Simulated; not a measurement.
## Predicting a coupling of 1 ML Cr on Ru(0001), fcc site, 1 substrate layers, relaxed from a short series in in-plane strain

One exchange coupling of 1 ML Cr on Ru(0001), fcc site, 1 substrate layers, relaxed was computed for several values of in-plane strain. Fit a simple law to all rows but one, and predict the row left out.

Main program and level: unnamed code; PBE; plane-wave spin-polarised DFT, collinear, PAW, exchange couplings from one run's states; PAW set soft_1.

In doubt: couplings from runs with rigid moments are approximate, which bears on exchange couplings and what follows from them.

## 1. The structure

The cell holds 4 atoms: 2 Ru and 2 Cr. Cell: a = 2.706 Å, b = 5.412 Å, c = 16.119 Å, α = 90.0°, β = 90.0°, γ = 120.0°. Relaxed from a cell built as: pseudomorphic film on a typed substrate lattice, hard-sphere layer spacings, unrelaxed, 14 A of vacuum. Vacuum lies along c.

## 2. The reference run

Contents of input.yaml:

```yaml
crystal:
  lattice:
    - [2.70580027, 0.0, 0.0]
    - [-2.70580026, 4.68658354, 0.0]
    - [0.0, 0.0, 16.119366]
  atoms:
    - { symbol: Ru, position: [0.0, 0.0, 0.44191927] }
    - { symbol: Ru, position: [0.0, 0.5, 0.44191927] }
    - { symbol: Cr, position: [0.66666667, 0.166666665, 0.55808073], spin: 1.5 }
    - { symbol: Cr, position: [0.66666667, 0.666666665, 0.55808073], spin: -1.5 }
magnetization:
  spin_polarized: true
kpoints:
  mp_grid: { grid: [14, 7, 1] }
  band_path:
    path:
      - [0.0, 0.0, 0.0]
      - [-0.5, 0.5, 0.0]
      - [-0.5000000006, 6.0e-10, 0.0]
      - [-6.0e-10, -0.4999999994, 0.0]
      - [0.0, 0.0, 0.0]
    npoints: 11
hamiltonian:
  xc: pbe
  pseudopotentials: { kind: paw, paw: { folder: soft_1 } }
scf:
  occupations: { method: fermi_dirac, width: 0.05 }
  lower_state_search: "off"
output:
  write_bands: true
  eigenstates:
    nscf_kmesh: { grid: [24, 12, 1] }
    top_band: c45
    exchange_couplings: { magnetic: [{ species: Cr }], moments: rigid }
checkpoint:
  read: ground.run
```

Run with:

```console
$ dft run input.yaml --threads 4 --pin off --max-ram 8192MiB --backend cpu --events-out ev --progress --plain --runs-dir out
```

Numbers of over 12 decimals in the logs are rounded to 6 here.

What it wrote:

```text
[...]
k-point 0 ↑: bands = [... 26 lower, 0.9077, 1.0551, 1.2505, 2.0247, 2.4373, 2.7622, 2.8609, 3.3438, ... 4 higher]
  k-point 1 ↑: bands = [... 26 lower, 0.9416, 1.1219, 1.3755, 1.8426, 2.4175, 2.5375, 2.6561, 3.0610, ... 4 higher]
  k-point 2 ↑: bands = [... 26 lower, 1.0271, 1.0506, 1.2880, 1.5284, 2.0413, 2.1994, 2.3569, 2.8076, ... 4 higher]
  k-point 31 ↓: bands = [... 26 lower, 1.1615, 1.1794, 1.3305, 1.5781, 2.7243, 3.0197, 3.4692, 3.5158, ... 4 higher]
[key lines of the parts left out:]
SCF converged after 3 iterations
Magnetization: -0.0000 μB (30.0000 up, 30.0000 down)
Free energy (F): -18508.774983 eV
Fermi energy:    1.886224 eV
```

It took 86 s on 4 threads of Arm Neoverse V2, shared host; peak memory 1.5 GiB.

The state is antiferromagnetic, the couplings are taken by the formula for rigid moments, and E = −Σ J_ij e_i·e_j over ordered pairs of unit vectors. The series follows the Cr–Cr pairs at 2.71 Å that are the strongest in this run (other pairs at that distance have -10.0 to -10.0 meV and are not followed). The other runs scale the plane of the sheet and the atoms with it by 1 + ε, without relaxing, and converge the same order anew.

## 3. The series

| strain ε (%) | J (meV) | mean-field temperature (K) | largest moment (μB) | cheapest rotation on the mesh | gap |
| --- | --- | --- | --- | --- | --- |
| -2 | -7.539 | 171 | 0.78 | negative | none |
| -1 | ? | ? | ? | ? | ? |
| 0 | -21.32 | 540 | 1.53 | not negative | none |
| +1 | -23.51 | 614 | 1.70 | not negative | none |
| +2 | -24.67 | 658 | 1.84 | not negative | none |
| +4 | -25.13 | 690 | 2.08 | not negative | none |

Not in the table, since the run failed, left the order or spin state, lacked empty bands or strained the cell another way: in-plane strain -4 %. The cheapest rotation is the lowest energy of a small turn of the moments; a negative one marks a state that is not the lowest by its couplings. Wanted: J at strain ε = -1 %.

## 4. The fit

J is a net of several terms, and no law is assured; as a first guess try a power of the distance, |J| ∝ d^(−n), a straight line of ln|J| against ln(1 + ε): ln|J| = a + b ln(1 + ε), with n = −b.

| x = ln(1 + ε) | y = ln\|J\| | x − x̄ | y − ȳ | fit |
| --- | --- | --- | --- | --- |
| -0.02020 | 2.020 | -0.0300 | -0.913 | 2.361 |
| 0 | 3.060 | -0.00975 | 0.126 | 2.747 |
| 0.009950 | 3.157 | 2.0e-4 | 0.224 | 2.937 |
| 0.01980 | 3.206 | 0.0100 | 0.272 | 3.125 |
| 0.03922 | 3.224 | 0.0295 | 0.291 | 3.496 |

With x̄ = 0.009754 and ȳ = 2.933, least squares gives b = Σ(x − x̄)(y − ȳ)/Σ(x − x̄)² = 19.10 and a = ȳ − b x̄ = 2.747. At x = -0.01005 the line gives y = 2.555, so J = -12.9 meV.

## 5. Results

| Quantity | Value |
| --- | --- |
| J predicted by the fit | -12.9 meV |
| J of the withheld run | -17.2 meV |
| mean-field temperature of the withheld run | 412 K |
| largest moment of the withheld run | 1.29 μB |
| its cheapest rotation and gap | negative, none |

The fit predicts -12.9 meV, and the withheld run gave -17.2 meV: a miss of 25 %. The line holds the rows used within 41 % of J, so this law does not describe the series. No exponent is read from so poor a fit. In 6 of the 6 runs the program gave no Tyablikov temperature (state not lowest and low dimensional). Where the cheapest rotation is negative the state is not the lowest by its own couplings, or nearly so, and the mean-field temperature can be that of another order; the fit is made on J alone. At constrained moments the reference run gives -20.9 meV for these pairs.

What this leaves open: Computed site moments are counted inside spheres whose size follows the cell. Couplings at rigid moments can miss size and sign. Atoms were strained with the cell and not relaxed. Temperatures are mean-field values for classical spins, which lie above the model's own transition. Against total energies, removing the moments altogether costs 33 meV a magnetic atom in free energy at this smearing and 37 meV at zero width, no more than the order of the 70 meV that disordering costs in the model, so a model of fixed moments is doubtful. The program's own search for lower states was off in the run that this rests on.

[Logs and program files are shortened in this print: banners, set-up blocks, solver, clock and traceback lines can be left out without a mark of their own.]

[Logs are printed without paths, hosts, clocks, repeated set-up lines and the standing remarks that a program may print on its own settings, such as how far it seeks lower states.]

[Hosts, paths, dates, database ids (printed as entryN), source tags and the programs' standing remarks are cut or masked in the printed files.]

[Where a cell is said to come from a database of computed structures, the database is the Materials Project.]
